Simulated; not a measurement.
Records of electronic-structure calculations.

```json
{"subject": "1T-NiI2 bilayer (AA) in a perpendicular field", "lattice_ang": [[3.9161, 0.0, 0.0], [-1.9581, 3.3915, 0.0], [0.0, 0.0, 27.4649]], "atoms": [["I", 0.6667, 0.3333, 0.3277], ["Ni", 0.0, 0.0, 0.3834], ["I", 0.3333, 0.6667, 0.439], ["I", 0.6667, 0.3333, 0.561], ["Ni", 1.0, 1.0, 0.6166], ["I", 0.3333, 0.6667, 0.6723]], "method": "plane-wave DFT, PBE+U-D3(BJ), built-in PAW (and 2 further levels or steps)", "program": "unnamed code", "settings_of_one_run": "cutoff 420 eV, 12×12×1 k-mesh, smearing width 0.02585 eV, collinear spin, 2 layers, stack 1T-NiI2 bilayer (AA), PAW set soft 2, Hubbard terms Ni d U_eff 2 eV, starting moments 0.2 1.32 0.19 -0.19 -1.32 -0.2 μB", "cost": "10 runs, 18 min in all on 4 threads of Intel Xeon Platinum 8375C at 2.90GHz (Ice Lake), shared host (the runs of this entry)", "notes": "The run is spin-polarised, with a total moment of 0.00 μB a cell (absolute 4.06). The program’s warnings: stability check not made and xc potential rough in thin density. Semilocal functionals give gaps that are too small, and excitons are not included. Spin-orbit coupling is left out, which matters for the bands of elements this heavy.", "results": {"gap_without_field": "0.722 eV", "ionisation_energy_upper_face": "5.41 eV", "electron_affinity_upper_face": "4.69 eV", "equivalent_conductor_thickness_atoms_held": "11.0 Å", "equivalent_conductor_thickness_atoms_relaxed": "11.1 Å"}}
```

[Logs are printed without paths, hosts, clocks, repeated set-up lines and the standing remarks that a program may print on its own settings, such as how far it seeks lower states.]

[Hosts, paths, dates, database ids (printed as entryN), source tags and the programs' standing remarks are cut or masked in the printed files.]

[Maps of the electrostatic potential energy from the program leave out the sawtooth potential of an applied field or a dipole correction, so their vacuum need not be flat; planar profiles and work functions include it.]
